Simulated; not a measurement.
# What other settings do to the phonons of Y2CO2 monolayer

Which inputs matter for the phonons of Y2CO2 monolayer, and which break the run?

Calculated with an electronic-structure code; DFT PBEsol, scalar-relativistic, plane waves, PAW.

Most raw output is cut from this account.

## (1) The starting structure

The cell holds 5 atoms: 1 C, 2 Y and 2 O. Its edges and angles: a = 3.492 Å, b = 3.492 Å, c = 33.705 Å, α = 90.0°, β = 90.0°, γ = 120.0°. Vacuum lies along c.

Coordinates:

```cif
data_structure
_symmetry_space_group_name_H-M 'P 1'
_symmetry_Int_Tables_number 1
_cell_length_a 3.4918
_cell_length_b 3.4918
_cell_length_c 33.7052
_cell_angle_alpha 90.000
_cell_angle_beta 90.000
_cell_angle_gamma 120.000
_cell_volume 355.91
loop_
_atom_site_label
_atom_site_type_symbol
_atom_site_fract_x
_atom_site_fract_y
_atom_site_fract_z
_atom_site_occupancy
C1 C 0.00000 0.00000 0.29669 1
Y2 Y 0.33333 0.66667 0.34855 1
Y3 Y 0.66667 0.33333 0.24483 1
O4 O 0.66667 0.33333 0.37066 1
O5 O 0.33333 0.66667 0.22272 1
```

## (2) Zone-centre response

The cell comes from relaxations at this level that are not shown. The zone centre comes first: it holds the modes that light can see, as far as symmetry allows. No field response is asked, since the mesh shows no gap.

input.yaml reads:

```yaml
crystal:
  lattice:
    - [3.4918345012, 0.0, 0.0]
    - [-1.7459172506, 3.0240173839, 0.0]
    - [0.0, 0.0, 33.7051500373]
  atoms:
    - { symbol: C, position: [0.0, 0.0, 0.2966905648] }
    - { symbol: "Y", position: [0.3333333333, 0.6666666667, 0.348549838] }
    - { symbol: "Y", position: [0.6666666667, 0.3333333333, 0.2448312916] }
    - { symbol: O, position: [0.6666666667, 0.3333333333, 0.3706638186] }
    - { symbol: O, position: [0.3333333333, 0.6666666667, 0.222717311] }
  periodic: [true, true, false]
kpoints:
  mp_grid: { grid: [12, 12, 1] }
hamiltonian:
  xc: pbesol
scf:
  occupations: { method: methfessel_paxton, width: 0.15 }
output:
  eigenvalues: true
phonons:
  method: dfpt
```

Command:

```bash
$ dft run input.yaml --threads 8 --pin off --max-ram 14336MiB --backend cpu --events-out ev --progress --plain --runs-dir out
```

The job ended after 66 s (8 threads of Arm Neoverse V2, shared host; peak memory 1.8 GiB; 8 min of CPU time).

Numbers from this step:

```yaml
gap_on_the_k_mesh: 0 eV
sum_rule_residual_before_enforcement: 6.25e-5 eV/Å²
point_group: -3m
area_per_atom: 2.112 Å²
highest_optical_mode_at_the_zone_centre_no_lo_to_term: 443.9 cm⁻¹
lowest_optical_zone_centre_mode: 65.22 cm⁻¹
```

Patterns of degenerate modes are one choice out of their space. Modes at Γ, with each element's share of the kinetic energy:

| mode | frequency (cm⁻¹) | symmetry | C % | Y % | O % |
| --- | --- | --- | --- | --- | --- |
| 1 | 0.0 | acoustic | 5 | 80 | 14 |
| 2 | 0.0 | acoustic | 5 | 80 | 14 |
| 3 | 0.0 | acoustic | 5 | 80 | 14 |
| 4 | 65.2 | Eg | 0 | 86 | 14 |
| 5 | 65.2 | Eg | 0 | 86 | 14 |
| 6 | 105.8 | A1g | 0 | 86 | 14 |
| 7 | 280.3 | Eu | 93 | 7 | 0 |
| 8 | 280.3 | Eu | 93 | 7 | 0 |
| 9 | 396.9 | A2u | 52 | 18 | 31 |
| 10 | 419.7 | A1g | 0 | 14 | 86 |
| 11 | 429.7 | Eg | 0 | 14 | 86 |
| 12 | 429.7 | Eg | 0 | 14 | 86 |
| 13 | 436.5 | A2u | 43 | 2 | 55 |
| 14 | 443.9 | Eu | 2 | 13 | 85 |
| 15 | 443.9 | Eu | 2 | 13 | 85 |

Displacements in mode 5 (65.2 cm⁻¹), the largest set to 1:
```
C1   0.00  0.00  0.00
Y2   0.31  1.00  0.00
Y3  -0.31 -1.00  0.00
O4   0.29  0.95  0.00
O5  -0.29 -0.95  0.00
```

Displacements in mode 11 (429.7 cm⁻¹), the largest set to 1:
```
C1   0.00  0.00  0.00
Y2   0.00  0.17  0.00
Y3   0.00 -0.17  0.00
O4   0.03 -1.00  0.00
O5  -0.03  1.00  0.00
```

Before it was imposed, the acoustic sum rule was missed by 6.2e-5 eV/Å². Small misses are needed for a sound result but don't prove that mesh and cutoff are converged. The lowest optical mode is real, 65.2 cm⁻¹.

## (3) Response at finite wavevector

Stability and thermal properties need the whole zone. Linear response on a 6×6×1 q mesh gives force constants as far as a supercell of that size would.

Edit input.yaml of step 2 so:

```diff
@@ -22 +22,10 @@
   method: dfpt
+  qmesh: [6, 6, 1]
+  temperatures: { t_max: 1000, t_step: 50 }
+  qpath:
+    path:
+      - [0.0, 0.0, 0.0]
+      - [0.5, 0.0, 0.0]
+      - [0.33333333, 0.33333333, 0.0]
+      - [0.0, 0.0, 0.0]
+    npoints: 10
```

Wall time 13 min (8 threads); peak memory 3.2 GiB.

This step gave:

* sum-rule residual before enforcement: 3.24e-5 eV/Å²
* lowest frequency on the path: 0 cm⁻¹
* highest frequency on the path or at a solved wavevector: 536.9 cm⁻¹
* mean frequency: 279 cm⁻¹
* lowest mode on the q mesh (acoustic modes at Γ apart): 36.96 cm⁻¹
* zero-point energy per atom: 51.87 meV
* heat capacity at 300 K: 20.91 J/(mol atoms K)
* vibrational entropy at 300 K: 25.34 J/(mol atoms K)
* edges of the widest gap between branches, on path and mesh: 280.3, 344.3 cm⁻¹

Frequencies (cm⁻¹) solved at each irreducible wavevector; negative means imaginary. Frequencies by wavevector, by row:

| q in reciprocal lattice units | star | mode 1 | mode 2 | mode 3 | mode 4 | mode 13 | mode 14 | mode 15 |
| --- | --- | --- | --- | --- | --- | --- | --- | --- |
| 0 0 0 | 1 | 0 | 0 | 0 | 65.2 | 436.5 | 443.9 | 443.9 |
| 0 0.1667 0 | 6 | 40 | 56.3 | 74.5 | 86 | 439.2 | 463.9 | 508.8 |
| 0 0.3333 0 | 6 | 37 | 77.9 | 101.7 | 119.8 | 429.4 | 505.8 | 529.4 |
| 0 -0.5 0 | 3 | 70.5 | 101 | 125.9 | 134.9 | 425.1 | 506.2 | 536.9 |
| 0.1667 0.1667 0 | 6 | 49.5 | 66 | 113.7 | 125.1 | 435.3 | 494.6 | 526.5 |
| 0.1667 0.3333 0 | 12 | 54.7 | 90.3 | 147.7 | 155.6 | 433.1 | 509.3 | 525.3 |
| 0.3333 0.3333 0 | 2 | 40.1 | 40.1 | 133.9 | 133.9 | 440.3 | 511.2 | 511.2 |

Symmetry leaves 7 wavevectors to solve. The lowest mode among them, the acoustic zeros apart, lies at q = (0, 0.333, 0) and is real, 37.0 cm⁻¹.

## (4) Test: a typed displacement of 0.3 Å

The change under test: a typed displacement of 0.3 Å. A short step drowns in force noise and a long one picks up anharmonic terms. Against the base run the input also has finite displacements, to which this key belongs, in place of linear response, in the unit cell and a cap on SCF iterations.

input.yaml, the sections that differ from step 3:

```yaml
scf:
  occupations: { method: methfessel_paxton, width: 0.15 }
  max_iter: 50
phonons:
  method: fd
  supercell: [1, 1, 1]
  amplitude: 0.3
# crystal, kpoints, hamiltonian, output: as in step 3
```

The job ended after 83 s (8 threads; peak memory 1 GiB).

This step gave:

```
sum-rule residual before enforcement                    : 7.27e-4 eV/Å²
highest optical mode at the zone centre (no LO-TO term) : 444.0 cm⁻¹
lowest optical zone-centre mode                         : 65.23 cm⁻¹
```

Patterns of degenerate modes are one choice out of their space. Modes at Γ, with each element's share of the kinetic energy:

| mode | frequency (cm⁻¹) | symmetry | C % | Y % | O % |
| --- | --- | --- | --- | --- | --- |
| 1 | 0.0 | acoustic | 5 | 80 | 14 |
| 2 | 0.0 | acoustic | 5 | 80 | 14 |
| 3 | 0.0 | acoustic | 5 | 80 | 14 |
| 4 | 65.2 | Eg | 0 | 86 | 14 |
| 5 | 65.2 | Eg | 0 | 86 | 14 |
| 6 | 105.8 | A1g | 0 | 86 | 14 |
| 7 | 280.3 | Eu | 93 | 7 | 0 |
| 8 | 280.3 | Eu | 93 | 7 | 0 |
| 9 | 396.9 | A2u | 52 | 18 | 31 |
| 10 | 419.7 | A1g | 0 | 14 | 86 |
| 11 | 429.8 | Eg | 0 | 14 | 86 |
| 12 | 429.8 | Eg | 0 | 14 | 86 |
| 13 | 436.5 | A2u | 43 | 2 | 55 |
| 14 | 444.0 | Eu | 2 | 13 | 85 |
| 15 | 444.0 | Eu | 2 | 13 | 85 |

With finite displacements and a typed displacement of 0.3 Å in place of linear response, the modes at Γ move by up to 0.1 cm⁻¹. The program judged the typed step too long and went on with 0.009375 Å, as its log says.

## (5) Test: cold smearing 0.2 eV

The change under test: cold smearing 0.2 eV. Smearing changes how the states near the Fermi level or the gap screen a displacement. Against the base run the input also has a 2×2×1 q mesh.

input.yaml, the sections that differ from step 4:

```yaml
scf:
  occupations: { method: cold, width: 0.2 }
phonons:
  method: dfpt
  qmesh: [2, 2, 1]
  temperatures: { t_max: 1000, t_step: 50 }
  qpath:
    path:
      - [0.0, 0.0, 0.0]
      - [0.5, 0.0, 0.0]
      - [0.33333333, 0.33333333, 0.0]
      - [0.0, 0.0, 0.0]
    npoints: 10
# crystal, kpoints, hamiltonian, output: as in step 4
```

Elapsed: 2 min, on 8 threads; peak memory 1.8 GiB; 15 min of CPU time.

This step gave:

```yaml
sum_rule_residual_before_enforcement: 2.75e-5 eV/Å²
highest_frequency_on_the_path_or_at_a_solved_wavevector: 537.4 cm⁻¹
mean_frequency: 282.3 cm⁻¹
highest_optical_mode_at_the_zone_centre_no_lo_to_term: 444.8 cm⁻¹
lowest_optical_zone_centre_mode: 65.49 cm⁻¹
lowest_mode_on_the_q_mesh_acoustic_modes_at_gamma_apart: 65.49 cm⁻¹
zero_point_energy_per_atom: 52.5 meV
heat_capacity_at_300_k: 20.88 J/(mol atoms K)
vibrational_entropy_at_300_k: 24.47 J/(mol atoms K)
edges_of_the_widest_gap_between_branches_on_path_and_mesh: 279.5, 363.1 cm⁻¹
```

Frequencies (cm⁻¹) solved at each irreducible wavevector; negative means imaginary. Frequencies by wavevector, by row:

| q in reciprocal lattice units | star | mode 1 | mode 2 | mode 3 | mode 4 | mode 13 | mode 14 | mode 15 |
| --- | --- | --- | --- | --- | --- | --- | --- | --- |
| 0 0 0 | 1 | 0 | 0 | 0 | 65.5 | 437.7 | 444.8 | 444.8 |
| 0 -0.5 0 | 3 | 71.7 | 101.2 | 125.4 | 134 | 426.1 | 506.3 | 537.4 |

Patterns of degenerate modes are one choice out of their space. The modes at Γ (shares of kinetic energy by element, %):

| mode | frequency (cm⁻¹) | symmetry | C % | Y % | O % |
| --- | --- | --- | --- | --- | --- |
| 1 | 0.0 | acoustic | 5 | 80 | 14 |
| 2 | 0.0 | acoustic | 5 | 80 | 14 |
| 3 | 0.0 | acoustic | 5 | 80 | 14 |
| 4 | 65.5 | Eg | 0 | 86 | 14 |
| 5 | 65.5 | Eg | 0 | 86 | 14 |
| 6 | 106.9 | A1g | 0 | 86 | 14 |
| 7 | 279.5 | Eu | 93 | 7 | 0 |
| 8 | 279.5 | Eu | 93 | 7 | 0 |
| 9 | 401.9 | A2u | 44 | 19 | 38 |
| 10 | 419.8 | A1g | 0 | 14 | 86 |
| 11 | 432.6 | Eg | 0 | 14 | 86 |
| 12 | 432.6 | Eg | 0 | 14 | 86 |
| 13 | 437.7 | A2u | 51 | 1 | 48 |
| 14 | 444.8 | Eu | 2 | 13 | 85 |
| 15 | 444.8 | Eu | 2 | 13 | 85 |

With cold smearing 0.2 eV the modes at Γ move by up to 5.0 cm⁻¹.

## (6) Test: Fermi-Dirac smearing 0.025 eV

The change under test: Fermi-Dirac smearing 0.025 eV. Smearing changes how the states near the Fermi level or the gap screen a displacement. Against the base run the input also has a 2×2×1 q mesh.

Edit input.yaml of step 5 so:

```diff
@@ -17,3 +17,3 @@
 scf:
-  occupations: { method: cold, width: 0.2 }
+  occupations: { method: fermi_dirac, width: 0.025 }
 output:
```

Elapsed: 2.1 min, on 8 threads; peak memory 1.8 GiB.

Numbers from this step:

```
sum-rule residual before enforcement                       : 1.47e-4 eV/Å²
highest frequency on the path or at a solved wavevector    : 536.7 cm⁻¹
mean frequency                                             : 282.8 cm⁻¹
highest optical mode at the zone centre (no LO-TO term)    : 444.2 cm⁻¹
lowest optical zone-centre mode                            : 65.25 cm⁻¹
lowest mode on the q mesh (acoustic modes at Γ apart)      : 65.25 cm⁻¹
zero-point energy per atom                                 : 52.6 meV
heat capacity at 300 K                                     : 20.87 J/(mol atoms K)
vibrational entropy at 300 K                               : 24.38 J/(mol atoms K)
edges of the widest gap between branches, on path and mesh : 281.1, 363.5 cm⁻¹
```

Frequencies (cm⁻¹) solved at each irreducible wavevector; negative means imaginary. Frequencies by wavevector, by row:

| q in reciprocal lattice units | star | mode 1 | mode 2 | mode 3 | mode 4 | mode 13 | mode 14 | mode 15 |
| --- | --- | --- | --- | --- | --- | --- | --- | --- |
| 0 0 0 | 1 | 0 | 0 | 0 | 65.2 | 434.7 | 444.2 | 444.2 |
| 0 -0.5 0 | 3 | 69.4 | 99.9 | 125.5 | 135 | 425.1 | 505.4 | 536.7 |

Patterns of degenerate modes are one choice out of their space. The modes at Γ (shares of kinetic energy by element, %):

| mode | frequency (cm⁻¹) | symmetry | C % | Y % | O % |
| --- | --- | --- | --- | --- | --- |
| 1 | 0.0 | acoustic | 5 | 80 | 14 |
| 2 | 0.0 | acoustic | 5 | 80 | 14 |
| 3 | 0.0 | acoustic | 5 | 80 | 14 |
| 4 | 65.2 | Eg | 0 | 86 | 14 |
| 5 | 65.2 | Eg | 0 | 86 | 14 |
| 6 | 101.8 | A1g | 0 | 87 | 13 |
| 7 | 281.1 | Eu | 93 | 7 | 0 |
| 8 | 281.1 | Eu | 93 | 7 | 0 |
| 9 | 390.4 | A2u | 59 | 17 | 24 |
| 10 | 418.3 | A1g | 0 | 13 | 87 |
| 11 | 428.6 | Eg | 0 | 14 | 86 |
| 12 | 428.6 | Eg | 0 | 14 | 86 |
| 13 | 434.7 | A2u | 36 | 3 | 61 |
| 14 | 444.2 | Eu | 2 | 13 | 85 |
| 15 | 444.2 | Eu | 2 | 13 | 85 |

With Fermi-Dirac smearing 0.025 eV the modes at Γ move by up to 6.5 cm⁻¹.

## (7) Results

| Quantity | Value |
| --- | --- |
| highest optical mode at the zone centre (no LO-TO term), base | 444 cm⁻¹ |
| lowest optical zone-centre mode, base | 65.2 cm⁻¹ |
| highest optical mode at the zone centre (no LO-TO term), a typed displacement of 0.3 Å | 444 cm⁻¹ |
| lowest optical zone-centre mode, a typed displacement of 0.3 Å | 65.2 cm⁻¹ |
| highest optical mode at the zone centre (no LO-TO term), cold smearing 0.2 eV | 445 cm⁻¹ |
| lowest optical zone-centre mode, cold smearing 0.2 eV | 65.5 cm⁻¹ |
| highest optical mode at the zone centre (no LO-TO term), Fermi-Dirac smearing 0.025 eV | 444 cm⁻¹ |
| lowest optical zone-centre mode, Fermi-Dirac smearing 0.025 eV | 65.2 cm⁻¹ |

In words: Of the tests that ran, the largest move (6.5 cm⁻¹) comes with Fermi-Dirac smearing 0.025 eV. With finite displacements and a typed displacement of 0.3 Å in place of linear response, the modes at Γ move by up to 0.1 cm⁻¹. The program judged the typed step too long and went on with 0.009375 Å, as its log says. With cold smearing 0.2 eV the modes at Γ move by up to 5.0 cm⁻¹. With Fermi-Dirac smearing 0.025 eV the modes at Γ move by up to 6.5 cm⁻¹. With no gap, or one that is small against the smearing, the frequencies hang on the k mesh and the smearing, most of all near Kohn anomalies. In a sheet or slab the interpolated bending branch near Γ is rough, since the rotational sum rule isn't imposed. The starting cell was built on a prototype and not taken from a measurement. These are harmonic frequencies at zero temperature: anharmonic shifts, linewidths and thermal expansion are left out.

[Logs are printed without paths, hosts, clocks, repeated set-up lines and the standing remarks that a program may print on its own settings, such as how far it seeks lower states.]

[Hosts, paths, dates, database ids (printed as entryN), source tags and the programs' standing remarks are cut or masked in the printed files.]
